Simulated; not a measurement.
# SiC/AlN/Zr: a contact from a semiconductor to a metal

Wanted: barrier heights, local density of states and T(E) for SiC/AlN/Zr. The semiconductor is SiC zinc blende(111), undoped, with its far face capped by hydrogen, and the metal is Zr hcp(0001), with AlN zinc blende(111) between them (whole bilayers). After relaxation the nearest pair at the metal is Zr–Al at 3.26 Å, at a slant. The common net has a side of 3.097 Å, which strains the semiconductor by +0.0 %, the layer between by -0.5 % and the metal by -4.1 %, against typed lattice constants near PBE's. The first steps treat the bulk crystals alone.

Method: PBE DFT, plane waves, PAW files, in the first sound run; inputs show where later runs differ.

**1. Starting point**

Symmetry: F-43m, No. 216, cubic system. The conventional cell has a = 4.380 Å, b = 4.380 Å, c = 4.380 Å, α = 90.00°, β = 90.00°, γ = 90.00°. Nearest to Si lie 4 C at 1.90 Å. Nearest to C lie 4 Si at 1.90 Å. Farther neighbours are not listed.

**2. Layer spacing of the electrode, 6 atoms, electrode SiC zinc blende(111)**

The electrode is held to the junction's net and relaxed along the normal; its spacing is used for the ideal lead layers.

input.yaml reads:

```yaml
crystal:
  lattice:
    - [3.097, 0.0, 0.0]
    - [-1.5485, 2.6820806755, 0.0]
    - [0.0, 0.0, 7.5866014998]
  atoms:
    - { symbol: Si, position: [0.0, 0.0, 0.0] }
    - { symbol: C, position: [0.0, 0.0, 0.25] }
    - { symbol: Si, position: [0.3333333333, 0.6666666667, 0.3333333333] }
    - { symbol: C, position: [0.3333333333, 0.6666666667, 0.5833333333] }
    - { symbol: Si, position: [0.6666666667, 0.3333333333, 0.6666666667] }
    - { symbol: C, position: [0.6666666667, 0.3333333333, 0.9166666667] }
kpoints:
  mp_grid: { grid: [12, 12, 4] }
scf:
  occupations: { method: fermi_dirac, width: 0.1 }
  max_iter: 150
hamiltonian:
  xc: pbe
relax:
  f_tol: 0.01
  max_steps: 40
  cell: { fix: [a, b, angles] }
```

On the command line:

```bash
dft run input.yaml --threads 4 --pin off --max-ram 16384MiB --backend cpu --events-out ev --progress --plain --runs-dir out
```

Numbers of over 12 decimals in the logs are rounded to 6 here.

Log:

```text
Engine: dft, aarch64-unknown-linux-gnu
Pseudopotentials: kind: paw
Pseudopotential: Si, paw, valence charge 4, recommended cutoff 420 eV (normal), Si.paw
Pseudopotential: C, paw, valence charge 4, recommended cutoff 420 eV (normal), C.paw
Functional definition: PBE
  parameter kappa = 0.804
  parameter beta = 0.066725
  exchange = pbe_x(kappa = kappa, mu = beta*pi^2/3)
  correlation = pbe_c(beta = beta)
Crystal: 6 atoms, lattice volume = 63.017 Å³
Basis set: ecut = 420 eV, 1225 PW (Γ), exchange–correlation on 48×48×108 points (8 copies of the dense FFT grid, shifted against one another)
Bands: 18, of which v1, the nominal top of the filled ones, is band 12 counted from 1 (11 counted from 0)
Symmetry: 18 space group operations
Space group: R3m (ITA 160), of the structure as read, at distance tolerance 4.0e-5 Å
k-points: 69 of 576 (time reversal used)
Non-local potential: Si, projectors of the file, l = 0: 2, l = 1: 2, l = 2: 2
Non-local potential: C, projectors of the file, l = 0: 2, l = 1: 2, l = 2: 1
PAW form: soft (Blöchl's): semilocal exchange-correlation on the pseudo side does not see the compensation charge
PAW one-centre angular grid: Si, 110 points (default); XC on 64 Gauss nodes
PAW one-centre angular grid: C, 110 points (default); XC on 64 Gauss nodes
Initial density: superposition of atomic densities (neutral atoms: chi_scale 0, normalization atom), corrected by the library's trained network
Initial wavefunctions: pseudopotential atomic-orbital guess
Functional: x = pbe(κ = 0.804, μ = 0.219515), c = pbe(β = 0.066725)
SCF iter   1: F=—  HF=-2661.480583 eV  |F-HF|=—  |Δ(HF+E_count)|=         —  Δρ=2.38e-3  dr2=3.80e-3  ethr=1.77e-3  ⟨swp⟩=5.7  Hψ=7146  notcnv=0
preconditioner: auto → none  [insulator: Δε(μ)=1.348 eV  Ē_g=11.854 eV  σ=0.100 eV  W_gap=1.00  n_scr=4 (ndim 8)  ℏωp=22.9 eV  f_vac=0.000  D(μ)=0.00/eV (n_scr^D=0)  ε∞_Penn≈4.7]
SCF iter   2: F=—  HF=-2661.480514 eV  |F-HF|=—  |Δ(HF+E_count)|=   6.86e-5  Δρ=5.54e-4  dr2=5.85e-5  ethr=1.58e-5  ⟨swp⟩=2.3  Hψ=2590  notcnv=0
SCF iter   3: F=—  HF=-2661.480679 eV  |F-HF|=—  |Δ(HF+E_count)|=   1.65e-4  Δρ=2.58e-4  dr2=1.20e-5  ethr=2.44e-7  ⟨swp⟩=2.8  Hψ=1980  notcnv=0
iter 4 did not close the SCF: its close was put off for the readings that it lacked (scf_convergence_deferred on its scf_iter line)
SCF iter   4: F=-2661.480725 eV  HF=-2661.480725 eV  |F-HF|=1.88e-7  |Δ(HF+E_count)|=   4.61e-5  Δρ=1.36e-5  dr2=5.17e-8  ethr=5.01e-8  ⟨swp⟩=2.0  Hψ=1946  notcnv=0
iter 5 did not close the SCF: its close was put off for the readings that it lacked (scf_convergence_deferred on its scf_iter line)
SCF iter   5: F=-2661.480725 eV  HF=-2661.480725 eV  |F-HF|=7.41e-10  |Δ(HF+E_count)|=   2.12e-7  Δρ=1.49e-6  dr2=9.24e-10  ethr=2.16e-10  ⟨swp⟩=2.0  Hψ=1968  notcnv=0
SCF iter   6: F=-2661.480725 eV  HF=-2661.480725 eV  |F-HF|=3.09e-11  |Δ(HF+E_count)|=  8.72e-10  Δρ=2.40e-7  dr2=2.16e-11  ethr=3.85e-12  ⟨swp⟩=1.4  Hψ=3467  notcnv=0
SCF 1 converged in 6 iterations: F = -2661.480725 eV  dr2 = 2.16e-11
  greatest PAW one-centre occupation: 0.643 electrons in one spin orbital (limit 2), on the C atom at site 5 (counted from 0), in its partial waves of l = 0
relax step   1: F+E_penalty+E_count = -2661.48072521 eV  Δ(F+E_penalty+E_count) = +0.000e0 eV  max|allowed force component| = 6.019e-4 eV/Å  Δτ_max = 0.0000 Å  P = -0.028 GPa  Ω = 63.017 Å³  fix = [a, b, alpha, beta, gamma]  reactions: a -0.015, b -0.015 GPa  (6 SCF iters, dr2 threshold 1.00e-7 eV, accepted)
Crystal: 6 atoms, lattice volume = 63.013 Å³
Initial density: handed on by an earlier stage of this run
Initial wavefunctions: those handed on with the density
iter 1 solved again at ethr=1.37e-9 eV; its pass at ethr=3.10e-3 eV (dr2=3.29e-7 eV) is discarded
SCF iter   1: F=—  HF=-2661.480711 eV  |F-HF|=—  |Δ(HF+E_count)|=         —  Δρ=2.20e-5  dr2=3.34e-7  ethr=1.37e-9  ⟨swp⟩=2.7  Hψ=6870  notcnv=0
preconditioner: auto → none  [insulator: Δε(μ)=1.373 eV  Ē_g=11.864 eV  σ=0.100 eV  W_gap=1.00  n_scr=4 (ndim 8)  ℏωp=22.9 eV  f_vac=0.000  D(μ)=0.00/eV (n_scr^D=0)  ε∞_Penn≈4.7]
SCF iter   2: F=—  HF=-2661.480735 eV  |F-HF|=—  |Δ(HF+E_count)|=   2.39e-5  Δρ=5.92e-6  dr2=1.72e-8  ethr=1.37e-9  ⟨swp⟩=2.0  Hψ=2070  notcnv=0
iter 3 did not close the SCF: its close was put off for the readings that it lacked (scf_convergence_deferred on its scf_iter line)
SCF iter   3: F=-2661.480735 eV  HF=-2661.480735 eV  |F-HF|=8.64e-11  |Δ(HF+E_count)|=   4.45e-9  Δρ=1.91e-6  dr2=1.30e-9  ethr=7.19e-11  ⟨swp⟩=2.1  Hψ=2054  notcnv=0
iter 4 did not close the SCF: its close was put off for the readings that it lacked (scf_convergence_deferred on its scf_iter line)
SCF iter   4: F=-2661.480735 eV  HF=-2661.480735 eV  |F-HF|=1.64e-11  |Δ(HF+E_count)|=  2.50e-11  Δρ=3.09e-7  dr2=2.37e-11  ethr=5.40e-12  ⟨swp⟩=2.0  Hψ=2072  notcnv=0
iter 5 did not close the SCF: its close was put off for the readings that it lacked (scf_convergence_deferred on its scf_iter line)
SCF iter   5: F=-2661.480735 eV  HF=-2661.480735 eV  |F-HF|=9.09e-13  |Δ(HF+E_count)|=  1.86e-11  Δρ=2.91e-8  dr2=3.26e-13  ethr=1.00e-12  ⟨swp⟩=1.0  Hψ=1242  notcnv=0
iter 6 did not close the SCF: its close was put off for the readings that it lacked (scf_convergence_deferred on its scf_iter line)
SCF iter   6: F=-2661.480735 eV  HF=-2661.480735 eV  |F-HF|=4.55e-13  |Δ(HF+E_count)|=  4.55e-13  Δρ=5.73e-9  dr2=1.10e-14  ethr=1.00e-12  ⟨swp⟩=1.0  Hψ=1242  notcnv=0
SCF iter   7: F=-2661.480735 eV  HF=-2661.480735 eV  |F-HF|=0.00e0  |Δ(HF+E_count)|=  1.36e-12  Δρ=1.24e-9  dr2=7.56e-16  ethr=1.00e-12  ⟨swp⟩=1.0  Hψ=2760  notcnv=0
SCF 2 converged in 7 iterations: F = -2661.480735 eV  dr2 = 7.56e-16
relax step   2: F+E_penalty+E_count = -2661.48073472 eV  Δ(F+E_penalty+E_count) = -9.504e-6 eV  max|allowed force component| = 1.022e-3 eV/Å  Δτ_max = 0.0000 Å  P = -0.011 GPa  Ω = 63.013 Å³  energy of the carried Pulay correction = +8.637e-6 eV  fix = [a, b, alpha, beta, gamma]  reactions: a -0.010, b -0.010 GPa  (7 SCF iters, dr2 threshold 7.10e-9 eV, accepted)
Initial wavefunctions: pseudopotential atomic-orbital guess (no wavefunctions were taken with the density)
iter 1 solved again at ethr=7.88e-8 eV; its pass at ethr=3.10e-3 eV (dr2=1.89e-5 eV) is discarded
SCF iter   1: F=—  HF=-2661.480711 eV  |F-HF|=—  |Δ(HF+E_count)|=         —  Δρ=4.10e-6  dr2=4.73e-9  ethr=7.88e-8  ⟨swp⟩=3.0  Hψ=10492  notcnv=0
eigensolver tolerance schedule: the retry pair's looser diagonalisation over-reported the residual by 3996.91 of it (diagonalisation noise at 0.11 of the residual, at the tolerance the schedule requests for it); recorded, not acted on — ethr = c·dr2/N_el stays at c = 1.0e-1
SCF iter   2: F=—  HF=-2661.480735 eV  |F-HF|=—  |Δ(HF+E_count)|=   2.40e-5  Δρ=2.24e-6  dr2=1.79e-9  ethr=1.97e-11  ⟨swp⟩=3.0  Hψ=2815  notcnv=0
SCF iter   3: F=—  HF=-2661.480735 eV  |F-HF|=—  |Δ(HF+E_count)|=  2.13e-10  Δρ=1.44e-6  dr2=6.54e-10  ethr=7.44e-12  ⟨swp⟩=1.0  Hψ=1242  notcnv=0
SCF iter   4: F=—  HF=-2661.480735 eV  |F-HF|=—  |Δ(HF+E_count)|=  4.27e-11  Δρ=9.20e-7  dr2=2.44e-10  ethr=2.73e-12  ⟨swp⟩=1.0  Hψ=1242  notcnv=0
SCF iter   5: F=—  HF=-2661.480735 eV  |F-HF|=—  |Δ(HF+E_count)|=  1.82e-12  Δρ=7.00e-7  dr2=1.37e-10  ethr=1.02e-12  ⟨swp⟩=1.0  Hψ=1242  notcnv=0
SCF iter   6: F=—  HF=-2661.480735 eV  |F-HF|=—  |Δ(HF+E_count)|=  9.09e-13  Δρ=5.39e-7  dr2=8.16e-11  ethr=1.00e-12  ⟨swp⟩=1.0  Hψ=1242  notcnv=0
iter 7 did not close the SCF: its close was put off for the readings that it lacked (scf_convergence_deferred on its scf_iter line)
SCF iter   7: F=-2661.480735 eV  HF=-2661.480735 eV  |F-HF|=1.82e-12  |Δ(HF+E_count)|=  9.09e-13  Δρ=2.86e-7  dr2=2.31e-11  ethr=1.00e-12  ⟨swp⟩=1.0  Hψ=1242  notcnv=0
iter 8 did not close the SCF: its close was put off for the readings that it lacked (scf_convergence_deferred on its scf_iter line)
SCF iter   8: F=-2661.480735 eV  HF=-2661.480735 eV  |F-HF|=4.55e-13  |Δ(HF+E_count)|=  9.09e-13  Δρ=1.04e-7  dr2=3.04e-12  ethr=1.00e-12  ⟨swp⟩=1.0  Hψ=1242  notcnv=0
iter 9 did not close the SCF: its close was put off for the readings that it lacked (scf_convergence_deferred on its scf_iter line)
SCF iter   9: F=-2661.480735 eV  HF=-2661.480735 eV  |F-HF|=4.55e-13  |Δ(HF+E_count)|=  9.09e-13  Δρ=3.64e-8  dr2=3.63e-13  ethr=1.00e-12  ⟨swp⟩=1.0  Hψ=1242  notcnv=0
iter 10 did not close the SCF: its close was put off for the readings that it lacked (scf_convergence_deferred on its scf_iter line)
SCF iter  10: F=-2661.480735 eV  HF=-2661.480735 eV  |F-HF|=1.36e-12  |Δ(HF+E_count)|=  4.55e-13  Δρ=3.81e-10  dr2=8.67e-17  ethr=1.00e-12  ⟨swp⟩=1.0  Hψ=1242  notcnv=0
SCF iter  11: F=-2661.480735 eV  HF=-2661.480735 eV  |F-HF|=9.09e-13  |Δ(HF+E_count)|=  9.09e-13  Δρ=4.02e-10  dr2=8.26e-17  ethr=1.00e-12  ⟨swp⟩=1.0  Hψ=2766  notcnv=0
SCF 3 converged in 11 iterations: F = -2661.480735 eV  dr2 = 8.26e-17
relax step   3: F+E_penalty+E_count = -2661.48073472 eV  Δ(F+E_penalty+E_count) = +2.274e-12 eV  max|allowed force component| = 1.022e-3 eV/Å  Δτ_max = 0.0000 Å  P = -0.012 GPa  Ω = 63.013 Å³  fix = [a, b, alpha, beta, gamma]  reactions: a -0.011, b -0.011 GPa  stress off target by 1.37e-2 GPa on what of the cell is left free  SCF on the basis re-selected at this cell (its energy is not comparable with the rows above)  (11 SCF iters)
basis re-selected at this cell: Δ(F+E_penalty+E_count) = +2.274e-12 eV, ΔP = -0.000 GPa vs the last step (what re-selecting the basis moved, of the pressure what is left beyond the Pulay correction that the steps carried, after the strain that the cell walked since its last selection, with what the two solves' SCF thresholds leave and, on support functions, any second-order correction that the steps lacked; it is no  [...]
SCF converged after 11 iterations
Free energy (F): -2661.480735 eV
Harris-Foulkes:  -2661.480735 eV  (|F-HF|=9.09e-13)
Internal energy: -2661.480680 eV  (E = F + TS)
E sigma→0 (E₀):  -2661.480708 eV
Entropy (-TS):   -0.000054 eV (-0.009 meV/atom)
Fermi energy:    10.071551 eV
--- Per-component energies (eV) ---
  E_band       = 82.509951
  E_kinetic    = 404.742827
  E_local      = -315.956988  (includes V_loc(G=0)·N_el)
  E_nonlocal   = 154.990211
  E_hartree    = 96.611039
  E_xc         = -315.708293
  E_vxc        = -327.066085  (∫ρ·V_xc dr)
  E_paw        = -1836.062422  (= ΣΔE_a)
  E_vpaw       = -27.422126  (= ΣTr[D̂ρ^β])
  E_aug_tail   = 0.000034  (compensation charges beyond the density's cutoff)
  E_ewald      = -850.097088
  E_smearing   = -0.000054  (= −TS)
  E_closure    = 0.000000  (closes the sum)
  Σ components = -2661.480735   (vs F -2661.480735, Δ=0.00e0)
--- Forces (eV/Å), atoms counted from 1 ---
  atom   1  Si    -0.00000000     0.00000000     0.00102225
  atom   2  C      0.00000000    -0.00000000    -0.00102214
  atom   3  Si    -0.00000000     0.00000000     0.00102225
  atom   4  C      0.00000000    -0.00000000    -0.00102214
  atom   5  Si    -0.00000000     0.00000000     0.00102225
  atom   6  C      0.00000000    -0.00000000    -0.00102214
  max |Σ_I F_I| component: 3.54e-7 eV/Å
--- Stress (GPa, compression-positive) ---
       -0.010601       0.000000      -0.000000
        0.000000      -0.010601      -0.000000
       -0.000000      -0.000000      -0.013740
  P = ⅓ Tr σ = -0.0116 GPa (-0.116 kbar)
--- Relaxed structure (2 steps of the walk, 2 accepted, 1 SCFs on fresh bases) ---
  F+E_penalty+E_count = -2661.48073472 eV   max|allowed force component| = 1.022e-3 eV/Å   (the final SCF, on the basis selected at the relaxed cell)
  cell:  # Å, volume = 63.0125 Å³
    - [3.097000, 0, 0]
    - [-1.548500, 2.682081, 0]
    - [0, 0, 7.586017]
  atoms:
    - { symbol: Si, position: [0, 0, -3.873759538431512e-6] }
    - { symbol: C, position: [0, 0, 0.250004] }
    - { symbol: Si, position: [0.333333, 0.666667, 0.333329] }
    - { symbol: C, position: [0.333333, 0.666667, 0.583337] }
    - { symbol: Si, position: [0.666667, 0.333333, 0.666663] }
    - { symbol: C, position: [0.666667, 0.333333, 0.916671] }
```

It took 5.2 s on 4 threads of Arm Neoverse V2, shared host; peak memory 0.42 GiB.

Little changed from the start: no atom moved by 0.005 Å and no cell edge by 0.1 %.

Numbers from this step:

* free energy: -2661.4807 eV
* Fermi energy: 10.07 eV
* pressure: -0.01165 GPa

**3. Layer spacing of the electrode, 2 atoms, electrode Zr hcp(0001)**

System of this step: Zr. It takes space group P6_3/mmc (No. 194, hexagonal). Conventional cell: a = 3.097 Å, b = 3.097 Å, c = 5.319 Å, α = 90.00°, β = 90.00°, γ = 120.00°. Nearest to Zr lie 12 Zr at 3.10 to 3.20 Å.

The electrode is held to the junction's net and relaxed along the normal; its spacing is used for the ideal lead layers.

input.yaml, the sections that differ from step 2:

```yaml
crystal:
  lattice:
    - [3.097, 0.0, 0.0]
    - [-1.5485, 2.6820806755, 0.0]
    - [0.0, 0.0, 5.3190176471]
  atoms:
    - { symbol: Zr, position: [0.0, 0.0, 0.0] }
    - { symbol: Zr, position: [0.3333333333, 0.6666666667, 0.5] }
kpoints:
  mp_grid: { grid: [12, 12, 6] }
# scf, hamiltonian, relax: as in step 2
```

Log:

```text
[...]
Crystal: 2 atoms, lattice volume = 44.182 Å³
Basis set: ecut = 420 eV, 881 PW (Γ), exchange–correlation on 48×48×72 points (8 copies of the dense FFT grid, shifted against one another)
Bands: 16, of which v1, the nominal top of the filled ones, is band 12 counted from 1 (11 counted from 0)
Symmetry: 24 space group operations
[...]
k-points: 76 of 864
[...]
SCF iter   1: F=—  HF=-8367.625703 eV  |F-HF|=—  |Δ(HF+E_count)|=         —  Δρ=2.59e-3  dr2=1.09e-3  ethr=1.77e-3  ⟨swp⟩=4.8  Hψ=5168  notcnv=0
[...]
SCF iter   6: F=-8367.625460 eV  HF=-8367.625460 eV  |F-HF|=1.67e-9  |Δ(HF+E_count)|=   1.64e-9  Δρ=3.84e-6  dr2=3.69e-9  ethr=2.45e-10  ⟨swp⟩=2.0  Hψ=4065  notcnv=0
SCF 1 converged in 6 iterations: F = -8367.625460 eV  dr2 = 3.69e-9
[...]
relax step   1: F+E_penalty+E_count = -8367.62546027 eV  Δ(F+E_penalty+E_count) = +0.000e0 eV  max|allowed force component| = 7.401e-17 eV/Å  Δτ_max = 0.0000 Å  P = +5.428 GPa  Ω = 44.182 Å³  fix = [a, b, alpha, beta, gamma]  reactions: a +7.084, b +7.084 GPa  (6 SCF iters, dr2 threshold 1.00e-7 eV, accepted)
Crystal: 2 atoms, lattice volume = 45.075 Å³
Basis set: ecut = 420 eV, 895 PW (Γ), exchange–correlation on 48×48×72 points (8 copies of the dense FFT grid, shifted against one another)
[...]
SCF iter   5: F=-8367.628875 eV  HF=-8367.628875 eV  |F-HF|=9.42e-10  |Δ(HF+E_count)|=   2.92e-8  Δρ=2.54e-6  dr2=1.62e-9  ethr=2.51e-10  ⟨swp⟩=2.0  Hψ=3706  notcnv=0
SCF 2 converged in 5 iterations: F = -8367.628875 eV  dr2 = 1.62e-9
relax step   2: F+E_penalty+E_count = -8367.62887530 eV  Δ(F+E_penalty+E_count) = -3.415e-3 eV  max|allowed force component| = 7.170e-17 eV/Å  Δτ_max = 0.0000 Å  P = +3.225 GPa  Ω = 45.075 Å³  energy of the carried Pulay correction = -1.094e-4 eV  fix = [a, b, alpha, beta, gamma]  reactions: a +5.225, b +5.225 GPa  (5 SCF iters, dr2 threshold 2.00e-7 eV, accepted)
Crystal: 2 atoms, lattice volume = 44.836 Å³
[...]
SCF iter   4: F=-8367.629519 eV  HF=-8367.629519 eV  |F-HF|=3.60e-9  |Δ(HF+E_count)|=   3.89e-8  Δρ=5.79e-6  dr2=6.10e-9  ethr=8.33e-10  ⟨swp⟩=3.7  Hψ=3626  notcnv=0
SCF 3 converged in 4 iterations: F = -8367.629519 eV  dr2 = 6.10e-9
relax step   3: F+E_penalty+E_count = -8367.62951922 eV  Δ(F+E_penalty+E_count) = -6.439e-4 eV  max|allowed force component| = 5.089e-17 eV/Å  Δτ_max = 0.0000 Å  P = +3.792 GPa  Ω = 44.836 Å³  energy of the carried Pulay correction = -8.034e-5 eV  fix = [a, b, alpha, beta, gamma]  reactions: a +5.711, b +5.711 GPa  (4 SCF iters, dr2 threshold 2.00e-7 eV, accepted)
Basis set: ecut = 420 eV, 895 PW (Γ), exchange–correlation on 48×48×80 points (8 copies of the dense FFT grid, shifted against one another)
[...]
SCF iter   4: F=-8367.629605 eV  HF=-8367.629605 eV  |F-HF|=7.28e-12  |Δ(HF+E_count)|=  3.27e-11  Δρ=2.15e-7  dr2=1.05e-11  ethr=1.00e-12  ⟨swp⟩=5.0  Hψ=5390  notcnv=0
SCF 4 converged in 4 iterations: F = -8367.629605 eV  dr2 = 1.05e-11
relax step   4: F+E_penalty+E_count = -8367.62960457 eV  Δ(F+E_penalty+E_count) = -8.536e-5 eV  max|allowed force component| = 5.089e-17 eV/Å  Δτ_max = 0.0000 Å  P = +3.793 GPa  Ω = 44.836 Å³  fix = [a, b, alpha, beta, gamma]  reactions: a +5.711, b +5.711 GPa  stress off target by 4.44e-2 GPa on what of the cell is left free  SCF on the basis re-selected at this cell (its energy is not comparable with the rows above)  (4 SCF iters)
basis re-selected at this cell: Δ(F+E_penalty+E_count) = -8.536e-5 eV, ΔP = +0.001 GPa vs the last step (what re-selecting the basis moved, of the pressure what is left beyond the Pulay correction that the steps carried, after the strain that the cell walked since its last selection, with what the two solves' SCF thresholds leave and, on support functions, any second-order correction that the steps lacked; it is no measure of the basis error at this ecutwfc). The dense FFT grid was sized anew with the basis: this SCF ran on 24×24×40 points, the steps before it on 24×24×36, so part of this shift can come from that change (see relax.cell in the input reference). [rest of the remark cut]
SCF converged after 4 iterations
Free energy (F): -8367.629605 eV
[...]
Internal energy: -8367.549523 eV  (E = F + TS)
E sigma→0 (E₀):  -8367.589564 eV
Entropy (-TS):   -0.080081 eV (-40.041 meV/atom)
Fermi energy:    14.552753 eV
[...]
--- Stress (GPa, compression-positive) ---
        5.711425      -0.000000      -0.000000
       -0.000000       5.711425       0.000000
       -0.000000       0.000000      -0.044413
  P = ⅓ Tr σ = 3.7928 GPa (37.928 kbar)
--- Relaxed structure (3 steps of the walk, 3 accepted, 1 SCFs on fresh bases) ---
[...]
cell:  # Å, volume = 44.8362 Å³
    - [3.097000, 0, 0]
    - [-1.548500, 2.682081, 0]
    - [0, 0, 5.397792]
  atoms:
    - { symbol: Zr, position: [9.25185853962003e-18, -5.08852219630634e-17, 0] }
    - { symbol: Zr, position: [0.333333, 0.666667, 0.500000] }
```

It took 2.4 s on 4 threads; peak memory 0.36 GiB.

Step by step:

| step | energy less that of the first step (eV) | largest force component (eV/Å) | pressure (GPa) | volume (Å³) |
| --- | --- | --- | --- | --- |
| 1 | 0.0000 | 0.0000 | 5.43 | 44.18 |
| 2 | -0.0034 | 0.0000 | 3.23 | 45.08 |
| 3 | -0.0041 | 0.0000 | 3.79 | 44.84 |
| 4* | -0.0041 | 0.0000 | 3.79 | 44.84 |

Relaxation steps marked * repeat the geometry before them on a plane-wave basis chosen anew for their cell, so energy and pressure can jump there.

The run keeps the 24 symmetry operations that it works with, so distortions that break them were not tested.

| conventional cell, symmetrised | before | after | change |
| --- | --- | --- | --- |
| a (Å) | 3.097 | 3.097 | -0.0 % |
| b (Å) | 3.097 | 3.097 | -0.0 % |
| c (Å) | 5.319 | 5.398 | +1.5 % |
| volume (Å³/atom) | 22.09 | 22.42 | +1.5 % |

The relaxed structure:

```cif
data_structure
_symmetry_space_group_name_H-M 'P 1'
_symmetry_Int_Tables_number 1
_cell_length_a 3.0970
_cell_length_b 3.0970
_cell_length_c 5.3978
_cell_angle_alpha 90.000
_cell_angle_beta 90.000
_cell_angle_gamma 120.000
_cell_volume 44.84
loop_
_atom_site_label
_atom_site_type_symbol
_atom_site_fract_x
_atom_site_fract_y
_atom_site_fract_z
_atom_site_occupancy
Zr1 Zr 0.00000 0.00000 0.00000 1
Zr2 Zr 0.33333 0.66667 0.50000 1
```

This step gave:

```
free energy  : -8367.6296 eV
Fermi energy : 14.55 eV
pressure     : 3.793 GPa
```

The cell grew by 1.5 % in volume.

[end of part 1 of 5]

[Logs are printed without paths, hosts, clocks, repeated set-up lines and the standing remarks that a program may print on its own settings, such as how far it seeks lower states.]

[Hosts, paths, dates, database ids (printed as entryN), source tags and the programs' standing remarks are cut or masked in the printed files.]
